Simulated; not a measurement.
**Decaying states in the gap of YScO2F2**

Aim: relax a made-up compound, YScO2F2, and see how good a tunnel barrier it would be. It is built by putting Sc for part of the Y in the YOF structure of space group R-3m, with the volume rescaled by atomic radii. The parent structure comes from the Materials Project.

Main program and level: unnamed code; LDA DFT, plane waves, PAW files, in the first sound run; inputs show where later runs differ.

Report form: the programs' logs are mostly left out.

The structure was built from a prototype and need not be the compound's stable phase.

## Step 1: The starting structure

The structure is trigonal, space group R3m (No. 160). The conventional cell has a = 3.709 Å, b = 3.709 Å, c = 18.458 Å, α = 90.00°, β = 90.00°, γ = 120.00°. Nearest to Sc lie 4 O at 2.21 to 2.22 Å and 4 F at 2.36 to 2.37 Å. Nearest to Y lie 4 O at 2.21 to 2.22 Å and 4 F at 2.36 to 2.37 Å. Nearest to O lie 3 Y at 2.21 Å and 1 Sc at 2.22 Å. Nearest to O lie 3 Sc at 2.21 Å and 1 Y at 2.22 Å. Nearest to F lie 1 Y at 2.36 Å and 3 Sc at 2.37 Å. Nearest to F lie 1 Sc at 2.36 Å and 3 Y at 2.37 Å. It derives from YOF. Sc for part of the Y in the YOF structure of space group R-3m. Farther neighbours and most contacts between anions are not listed.

## Step 2: Cell and atoms at rest

The substituted atoms don't fit the parent's cell, so cell and atoms relax together. A small smearing keeps the run stable in case the gap closes on the way.

input.yaml reads:

```yaml
crystal:
  lattice:
    - [1.8545096961, 1.0707016723, 6.1528294566]
    - [-1.8545096961, 1.0707016723, 6.1528294566]
    - [0.0, -2.1414033445, 6.1528294566]
  atoms:
    - { symbol: Sc, position: [0.74157135, 0.74157135, 0.74157135] }
    - { symbol: "Y", position: [0.25842865, 0.25842865, 0.25842865] }
    - { symbol: O, position: [0.62116735, 0.62116735, 0.62116735] }
    - { symbol: O, position: [0.37883265, 0.37883265, 0.37883265] }
    - { symbol: F, position: [0.13052214, 0.13052214, 0.13052214] }
    - { symbol: F, position: [0.86947786, 0.86947786, 0.86947786] }
kpoints:
  mp_grid: { grid: [8, 8, 8] }
scf:
  occupations: { method: gaussian, width: 0.03 }
hamiltonian:
  xc: lda
output:
  forces: true
  stress: true
relax:
  f_tol: 0.02
  max_steps: 60
  cell: {}
```

Started as:

```
dft run input.yaml --threads 2 --pin off --max-ram 4096MiB --backend cpu --events-out ev --progress --plain --runs-dir out
```

The job ended after 61 s (2 threads of Arm Neoverse V2, shared host; peak memory 0.41 GiB).

Step by step:

| step | energy less that of the first step (eV) | largest force component (eV/Å) | pressure (GPa) | volume (Å³) |
| --- | --- | --- | --- | --- |
| 1 | 0.0000 | 1.2778 | -9.79 | 73.30 |
| 2 | -0.3365 | 0.2512 | 0.15 | 68.49 |
| 3 | -0.3414 | 0.2593 | 0.23 | 68.44 |
| 4 | -0.3432 | 0.1155 | 0.12 | 68.53 |
| 5 | -0.3436 | 0.0341 | 0.06 | 68.59 |
| 6 | -0.3436 | 0.0139 | 0.01 | 68.61 |
| 7 | -0.3436 | 0.0028 | 0.00 | 68.62 |
| 8* | -0.3249 | 0.0032 | -0.51 | 68.62 |
| 9 | -0.3271 | 0.0366 | 0.44 | 68.26 |
| 10 | -0.3264 | 0.0030 | 0.00 | 68.41 |
| 11* | -0.3252 | 0.0029 | -0.01 | 68.41 |

Relaxation steps marked * repeat the geometry before them on a plane-wave basis chosen anew for their cell, so energy and pressure can jump there.

Forces are held to the 6 operations that the run works with; a distortion that breaks them can't arise in this run.

| conventional cell, symmetrised | before | after | change |
| --- | --- | --- | --- |
| a (Å) | 3.709 | 3.633 | -2.1 % |
| b (Å) | 3.709 | 3.633 | -2.1 % |
| c (Å) | 18.458 | 17.958 | -2.7 % |
| volume (Å³/atom) | 12.22 | 11.40 | -6.7 % |

The atoms that moved most (Å, as changes of fractional coordinates times the final cell):

| atom | dx | dy | dz | length |
| --- | --- | --- | --- | --- |
| O3 | 0.000 | 0.000 | 0.086 | 0.086 |
| O4 | 0.000 | 0.000 | 0.075 | 0.075 |
| F5 | 0.000 | 0.000 | -0.064 | 0.064 |
| F6 | 0.000 | 0.000 | -0.045 | 0.045 |
| Sc1 | 0.000 | 0.000 | -0.033 | 0.033 |
| Y2 | 0.000 | 0.000 | -0.019 | 0.019 |

Final coordinates:

```cif
data_structure
_symmetry_space_group_name_H-M 'P 1'
_symmetry_Int_Tables_number 1
_cell_length_a 6.3429
_cell_length_b 6.3429
_cell_length_c 6.3429
_cell_angle_alpha 33.280
_cell_angle_beta 33.280
_cell_angle_gamma 33.280
_cell_volume 68.41
loop_
_atom_site_label
_atom_site_type_symbol
_atom_site_fract_x
_atom_site_fract_y
_atom_site_fract_z
_atom_site_occupancy
Sc1 Sc 0.73972 0.73972 0.73972 1
Y2 Y 0.25736 0.25736 0.25736 1
O3 O 0.62594 0.62594 0.62594 1
O4 O 0.38302 0.38302 0.38302 1
F5 F 0.12696 0.12696 0.12696 1
F6 F 0.86700 0.86700 0.86700 1
```

Numbers from this step:

```yaml
free_energy: -8545.3206 eV
fermi_energy: 10.78 eV
pressure: -0.01485 GPa
```

The largest force component on a free atom ends at 0.0029 eV/Å.

## Step 3: Band edges

The energy window and the wavevectors of the next steps follow from the band edges, so these are searched first, off the mesh as well.

input.yaml reads:

```yaml
crystal:
  lattice:
    - [1.8163262548, 1.0486564521, 5.9861246975]
    - [-1.8163262548, 1.0486564521, 5.9861246975]
    - [0.0, -2.0973129043, 5.9861246975]
  atoms:
    - { symbol: Sc, position: [0.7397226656, 0.7397226656, 0.7397226656] }
    - { symbol: "Y", position: [0.2573615384, 0.2573615384, 0.2573615384] }
    - { symbol: O, position: [0.6259372923, 0.6259372923, 0.6259372923] }
    - { symbol: O, position: [0.3830176915, 0.3830176915, 0.3830176915] }
    - { symbol: F, position: [0.1269626374, 0.1269626374, 0.1269626374] }
    - { symbol: F, position: [0.8669981747, 0.8669981747, 0.8669981747] }
kpoints:
  mp_grid: { grid: [8, 8, 8] }
  band_path: { path: [VBM, CBM], npoints: 30 }
scf:
  occupations: { method: fixed }
hamiltonian:
  xc: lda
output:
  eigenvalues: true
  write_potential: true
  write_density: true
  volumetric_format: npy
  elf: true
```

Run time: 19 s. Hardware: 2 threads; peak memory 0.38 GiB.

Numbers from this step:

* Fermi energy: 8.485 eV
* gap on the k-mesh: 4.595 eV
* gap on path: 4.525 eV, by band count; negative where bands overlap
* direct gap on path: 4.526 eV
* edge places on path: 0.00139, 0.04031 1/A along the path

The electronic bands at the labelled points (eV, zero at the Fermi level (highest filled level under fixed occupations); # counts the bands kept):

| point | #8 | #9 | #10 | #11 | #12 | #13 | #14 | #15 |
| --- | --- | --- | --- | --- | --- | --- | --- | --- |
| VBM | -1.79 | -1.52 | -0.56 | -0.38 | 0.02 | 4.55 | 5.86 | 5.90 |
| halfway | -1.79 | -1.51 | -0.57 | -0.38 | 0.02 | 4.55 | 5.86 | 5.90 |
| CBM | -1.79 | -1.51 | -0.57 | -0.38 | 0.02 | 4.55 | 5.86 | 5.91 |

Valence density in the ac plane of the conventional cell at fractional y = 0.000, with atoms of Sc and Y and O and F within 0.2 Å of it. It is the smooth field of the valence electrons, not physical close to the nuclei.

Values in units of 1e0 e/Å³, 24 rows by 14 columns, each cell a mean:
```
0.0 0.0 0.0 0.1 0.1 0.2 0.2 0.3 0.2 0.2 0.1 0.1 0.0 0.0
0.3 0.2 0.2 0.1 0.2 0.3 0.4 0.4 0.3 0.2 0.1 0.1 0.2 0.3
7.6 4.9 1.6 0.5 0.2 0.1 0.1 0.1 0.1 0.1 0.3 0.7 2.7 6.0
6.0 3.9 1.3 0.4 0.1 0.1 0.1 0.1 0.1 0.1 0.2 0.6 2.2 4.8
0.6 0.4 0.3 0.1 0.1 0.1 0.2 0.2 0.1 0.1 0.1 0.2 0.3 0.5
3.1 2.8 1.8 0.8 0.3 0.2 0.2 0.2 0.2 0.2 0.4 1.1 2.3 3.0
3.3 3.1 2.1 0.9 0.3 0.2 0.2 0.2 0.2 0.2 0.5 1.3 2.6 3.2
0.8 0.6 0.4 0.2 0.1 0.2 0.2 0.2 0.2 0.1 0.2 0.3 0.5 0.7
4.0 2.9 1.3 0.5 0.2 0.1 0.1 0.1 0.1 0.1 0.3 0.7 1.9 3.4
5.0 3.6 1.6 0.6 0.3 0.2 0.2 0.2 0.2 0.2 0.3 0.8 2.3 4.2
0.3 0.3 0.2 0.1 0.1 0.2 0.2 0.2 0.2 0.1 0.1 0.1 0.2 0.3
0.0 0.0 0.0 0.0 0.1 0.1 0.2 0.2 0.2 0.1 0.1 0.0 0.0 0.0
0.0 0.0 0.0 0.1 0.1 0.1 0.2 0.2 0.2 0.1 0.1 0.0 0.0 0.0
0.4 0.3 0.2 0.2 0.2 0.2 0.3 0.4 0.3 0.2 0.1 0.2 0.2 0.3
5.0 3.7 1.6 0.6 0.3 0.2 0.3 0.3 0.3 0.2 0.4 0.8 2.4 4.3
3.9 2.9 1.3 0.5 0.2 0.1 0.1 0.1 0.1 0.1 0.3 0.7 1.8 3.3
1.6 1.2 0.5 0.2 0.2 0.2 0.2 0.2 0.2 0.1 0.2 0.3 0.8 1.3
6.8 5.8 3.0 0.9 0.3 0.2 0.2 0.2 0.2 0.2 0.4 1.4 4.2 6.3
3.0 2.3 1.1 0.3 0.1 0.1 0.2 0.2 0.2 0.1 0.2 0.5 1.5 2.6
0.9 0.6 0.3 0.2 0.1 0.1 0.1 0.1 0.1 0.1 0.1 0.2 0.4 0.7
9.9 6.4 2.0 0.6 0.2 0.1 0.1 0.1 0.1 0.1 0.3 0.9 3.5 7.9
3.2 2.1 0.8 0.3 0.2 0.2 0.3 0.3 0.2 0.2 0.2 0.4 1.3 2.6
0.1 0.1 0.1 0.1 0.2 0.3 0.4 0.5 0.4 0.3 0.1 0.1 0.1 0.1
0.0 0.0 0.0 0.1 0.1 0.2 0.2 0.3 0.2 0.2 0.1 0.1 0.0 0.0
```
Columns run along a (3.6 Å), rows up along c (18.0 Å), edges of the conventional cell, whose origin can differ from the input's. Atoms in or near the plane, at fractional coordinates: Sc at (0.00, 0.26), Y at (0.00, 0.74), O at (0.00, 0.37), O at (0.00, 0.62), F at (0.00, 0.87), F at (0.00, 0.13).

ELF in the ac plane of the conventional cell at fractional y = 0.000, with atoms of Sc and Y and O and F within 0.2 Å of it. It is the smooth field of the valence electrons, not physical close to the nuclei.

Ten even steps from '_' (0.02) to '@' (0.80), each cell a mean:
```
________....::::::....______
==--::____....::....__..::--
%%@@%%++..__________--##@@%%
%%@@%%++..__________--**%%@@
====::..__..----::____..--==
@@@@@@**..__......__--##@@@@
%%@@@@**::::--==--..--%%@@@@
++++--....::==++--....::==++
%%%%@@**--________..==##@@%%
##@@@@##::________..==%%@@%%
**++--..__........____::==**
____________......__________
__________........__________
**++--..__....::..____::==**
##@@@@**::..::::....--%%@@%%
##%%%%**--________..==##@@%%
++++--....::====--....::==++
--**%%==....----::..::**%%++
****++::__........____::++**
++++--..__..::::::____::==++
%%@@@@**::__________==%%@@%%
%%%%**--..__......__..==##%%
....______..::::::..______..
________............________
```
Columns run along a (3.6 Å), rows up along c (18.0 Å), edges of the conventional cell, whose origin can differ from the input's. Atoms in or near the plane, at fractional coordinates: Sc at (0.00, 0.26), Y at (0.00, 0.74), O at (0.00, 0.37), O at (0.00, 0.62), F at (0.00, 0.87), F at (0.00, 0.13).

Electrostatic potential energy in the ac plane of the conventional cell at fractional y = 0.000, with atoms of Sc and Y and O and F within 0.2 Å of it. With pseudopotentials it is smooth inside the atoms' cores, unlike the true potential.

Values in eV, 24 rows by 14 columns, each cell a mean:
```
 14  14  14  13  12  12  11  11  11  12  13  13  14  14
 13  13  13  12  10   8   5   5   6   9  11  12  13  13
-28 -21  -3  11  11  10   9   8   9  11  12   8 -11 -24
-22 -16   1  12  14  14  13  13  13  14  14  10  -6 -19
  1   3   6   9  12  13  13  13  13  12  11   8   5   2
-39 -36 -27 -10   4  10  12  12  11   8   0 -16 -32 -38
-41 -39 -31 -12   3   9  12  12  11   8  -1 -19 -35 -40
 -3   0   4   8  11  13  13  13  13  12  10   7   2  -2
-22 -15   1  11  12  11  10  10  11  12  12   9  -6 -19
-29 -22  -3  10  10   7   5   4   5   9  11   7 -11 -25
 13  14  14  13  12  10   8   8   9  11  12  14  14  13
 14  14  14  14  14  14  13  13  13  14  14  14  14  14
 14  14  14  13  13  12  11  11  11  12  13  13  14  14
 12  13  12  11   9   6   4   3   5   7  10  12  13  12
-30 -22  -5   9   9   6   3   2   4   7   9   6 -12 -26
-23 -15   1  11  12  11  11  11  11  12  12   9  -6 -19
-10  -6   1   7  11  13  14  14  13  12   9   5  -2  -8
-42 -41 -27  -7   5  11  13  14  13   9   1 -13 -35 -42
-23 -19  -8   2   9  12  14  14  13  11   7  -1 -13 -21
  3   6  10  12  13  14  14  14  14  14  13  12   9   4
-35 -29  -9  10  12  12  11  11  11  12  12   6 -18 -31
-11  -6   5  10   9   6   4   3   5   7   9  10   1  -8
 13  12  12  10   9   6   4   3   4   7   9  11  12  13
 13  13  13  13  12  11  11  11  11  12  12  13  13  13
```
Columns run along a (3.6 Å; values clipped at the 3rd and 97th percentile), rows up along c (18.0 Å), edges of the conventional cell, whose origin can differ from the input's. Atoms in or near the plane, at fractional coordinates: Sc at (0.00, 0.26), Y at (0.00, 0.74), O at (0.00, 0.37), O at (0.00, 0.62), F at (0.00, 0.87), F at (0.00, 0.13).

The searched edges give 4.52 eV, under the 4.60 eV of the mesh, which misses an edge.

## Step 4: Complex bands, plane (001)

This step: LDA DFT, plane waves, PAW files; complex bands by layer matching along the plane's normal.

The same crystal is laid in a cell whose first two vectors span the (001) plane (indices of the standard conventional cell, whose axes can be ordered otherwise than in the bulk input). At fixed energy and wavevector in the plane the solver finds all kz, real and complex. A few wavevectors are listed, (0, 0), (-0.3333, 0.3281) and (0.349, -0.3281) in units of the plane's reciprocal vectors; the slowest state needn't be among them.

input.yaml reads:

```yaml
crystal:
  lattice:
    - [3.63265251, 0.0, 0.0]
    - [1.816326255, 3.145969356, 0.0]
    - [1.816326255, -1.048656452, 5.986124698]
  atoms:
    - { symbol: Sc, position: [0.4794453312, 0.2602773344, 0.7808320032] }
    - { symbol: "Y", position: [0.5147230768, 0.7426384616, 0.2279153848] }
    - { symbol: O, position: [0.2518745846, 0.3740627077, 0.1221881231] }
    - { symbol: O, position: [0.766035383, 0.6169823085, 0.8509469255] }
    - { symbol: F, position: [0.2539252748, 0.8730373626, 0.6191120878] }
    - { symbol: F, position: [0.7339963494, 0.1330018253, 0.3990054759] }
kpoints:
  mp_grid: { grid: [8, 8, 8] }
scf:
  occupations: { method: fixed }
hamiltonian:
  xc: lda
output:
  eigenvalues: true
  transmission:
    leads: [[0, 0]]
    kpoints: [[0.0, 0.0], [-0.3333, 0.3281], [0.349, -0.3281]]
    e_range: [-1.0, 5.52]
    de: 0.11
```

Wall time 22 s (2 threads); peak memory 0.43 GiB; 31 s of CPU time.

This step gave:

```
level to which the leads are filled                       : 2.298 eV from the Fermi level
decay constant at the filling level, zone centre          : 0.4528 Å⁻¹
decay constant at the filling level, slowest listed point : 0.4528 Å⁻¹
```

K parallel (0, 0); values up to 1.5 1/Å, a degenerate pair printed once or twice; energies at which all values exceed this have no row. The Im kz of the slowest decaying states by energy, zero at the highest filled level on the SCF mesh:

| energy (eV) | decay 1 (Å⁻¹) | decay 2 (Å⁻¹) | decay 3 (Å⁻¹) | decay 4 (Å⁻¹) |
| --- | --- | --- | --- | --- |
| -1.00 | 0.310 | 0.658 | 0.732 | - |
| -0.67 | 0.219 | 0.303 | 0.670 | 0.754 |
| -0.34 | 0.468 | 0.678 | 0.770 | - |
| -0.01 | 0.557 | 0.683 | 0.781 | - |
| 0.32 | 0.257 | 0.617 | 0.686 | 0.788 |
| 0.65 | 0.336 | 0.661 | 0.687 | 0.790 |
| 0.98 | 0.383 | 0.685 | 0.696 | 0.788 |
| 1.31 | 0.413 | 0.683 | 0.725 | 0.780 |
| 1.64 | 0.434 | 0.678 | 0.759 | - |
| 1.97 | 0.446 | 0.673 | 0.761 | - |
| 2.30 | 0.453 | 0.665 | 0.759 | - |
| 2.52 | 0.455 | 0.659 | 0.756 | - |
| 2.85 | 0.453 | 0.649 | 0.748 | - |
| 3.18 | 0.448 | 0.638 | 0.736 | - |
| 3.51 | 0.439 | 0.624 | 0.719 | - |
| 3.84 | 0.425 | 0.608 | 0.696 | - |
| 4.17 | 0.408 | 0.589 | 0.665 | - |
| 4.50 | 0.386 | 0.568 | 0.593 | 0.646 |
| 4.83 | 0.359 | 0.445 | 0.542 | 0.638 |
| 5.16 | 0.137 | 0.325 | 0.511 | 0.613 |
| 5.49 | 0.282 | 0.472 | 0.485 | 0.577 |

K parallel (-0.3333, 0.3281); values up to 1.5 1/Å, a degenerate pair printed once or twice; energies at which all values exceed this have no row. Im kz of the slowest decaying states against energy, zero at the highest filled level on the SCF mesh:

| energy (eV) | decay 1 (Å⁻¹) | decay 2 (Å⁻¹) | decay 3 (Å⁻¹) | decay 4 (Å⁻¹) |
| --- | --- | --- | --- | --- |
| -1.00 | 0.419 | 0.425 | 0.432 | 0.790 |
| -0.67 | 0.383 | 0.407 | 0.436 | 0.682 |
| -0.34 | 0.274 | 0.295 | 0.319 | 0.742 |
| -0.01 | 0.294 | 0.298 | 0.302 | 0.785 |
| 0.32 | 0.478 | 0.479 | 0.479 | 0.805 |
| 0.65 | 0.546 | 0.547 | 0.548 | 0.818 |
| 0.98 | 0.584 | 0.585 | 0.586 | 0.828 |
| 1.31 | 0.606 | 0.607 | 0.608 | 0.836 |
| 1.64 | 0.618 | 0.619 | 0.620 | 0.843 |
| 1.97 | 0.622 | 0.623 | 0.624 | 0.850 |
| 2.30 | 0.619 | 0.620 | 0.620 | 0.855 |
| 2.52 | 0.614 | 0.614 | 0.615 | 0.859 |
| 2.85 | 0.601 | 0.602 | 0.602 | 0.862 |
| 3.18 | 0.583 | 0.583 | 0.584 | 0.863 |
| 3.51 | 0.557 | 0.558 | 0.558 | 0.862 |
| 3.84 | 0.523 | 0.524 | 0.524 | 0.859 |
| 4.17 | 0.472 | 0.472 | 0.473 | 0.852 |
| 4.50 | 0.334 | 0.336 | 0.338 | 0.841 |
| 4.83 | 0.413 | 0.414 | 0.415 | 0.822 |
| 5.16 | 0.431 | 0.432 | 0.433 | 0.786 |
| 5.49 | 0.453 | 0.456 | 0.459 | 0.683 |

K parallel (0.349, -0.3281); values up to 1.5 1/Å, a degenerate pair printed once or twice; energies at which all values exceed this have no row. The Im kz of the slowest decaying states by energy, zero at the highest filled level on the SCF mesh:

| energy (eV) | decay 1 (Å⁻¹) | decay 2 (Å⁻¹) | decay 3 (Å⁻¹) | decay 4 (Å⁻¹) |
| --- | --- | --- | --- | --- |
| -1.000 | 0.413 | 0.419 | 0.444 | 0.759 |
| -0.450 | 0.274 | 0.328 | 0.384 | 0.682 |
| -0.010 | 0.283 | 0.300 | 0.304 | 0.776 |
| 0.540 | 0.528 | 0.529 | 0.531 | 0.812 |
| 0.980 | 0.583 | 0.584 | 0.588 | 0.828 |
| 1.530 | 0.614 | 0.616 | 0.619 | 0.840 |
| 1.970 | 0.621 | 0.622 | 0.625 | 0.849 |
| 2.520 | 0.614 | 0.614 | 0.617 | 0.858 |
| 2.960 | 0.596 | 0.596 | 0.598 | 0.861 |
| 3.510 | 0.558 | 0.558 | 0.559 | 0.859 |
| 3.950 | 0.509 | 0.509 | 0.510 | 0.852 |
| 4.500 | 0.335 | 0.338 | 0.343 | 0.831 |
| 5.050 | 0.428 | 0.429 | 0.433 | 0.783 |

At +2.30 eV, the grid energy nearest the filling level (the middle of the gap on the SCF mesh), the slowest state at the listed wavevectors decays with κ = 0.453 Å⁻¹, its amplitude falling by e over 2.2 Å. Through 1 nm of this crystal that state's transmission falls by exp(−2 × 0.453 Å⁻¹ × 10 Å) = 1.2e-4.

## Step 5: Decay over the two-dimensional zone

The listed points could miss the slowest state, so one energy near mid-gap is solved on a mesh of 12×12.

Changes to input.yaml since step 4:

```diff
@@ -20,6 +20,2 @@
   eigenvalues: true
-  transmission:
-    leads: [[0, 0]]
-    kpoints: [[0.0, 0.0], [-0.3333, 0.3281], [0.349, -0.3281]]
-    e_range: [-1.0, 5.52]
-    de: 0.11
+  transmission: { leads: [[0, 0]], kmesh: [12, 12], e_range: [2.26, 2.27], de: 0.05 }
```

Wall time 11 s (2 threads); peak memory 0.43 GiB.

This step gave:

```
least decay constant on the mesh : 0.4523 Å⁻¹
```

Slowest decay constant (1/Å; 0 where a channel is open) over k1 and k2. At 2.2600 eV from the Fermi level.

Ten even steps from '0' (0.452) to '9' (0.683):
```
767767889988
877788768678
977996455469
868985474589
778657227568
687442024478
786572275687
898547458986
996455469977
887686788777
788998876776
678987678987
```
Columns: k1 (b1) from -0.5 to 0.417; rows upwards: k2 (b2) from -0.5 to 0.417.

The least value on the mesh is 0.452 Å⁻¹ at +2.26 eV. At that energy the listed points give about 0.452 Å⁻¹ by interpolation, so the mesh holds no clearly slower state.

(Continued in part 2 of 3.)

[Logs are printed without paths, hosts, clocks, repeated set-up lines and the standing remarks that a program may print on its own settings, such as how far it seeks lower states.]

[Hosts, paths, dates, database ids (printed as entryN), source tags and the programs' standing remarks are cut or masked in the printed files.]
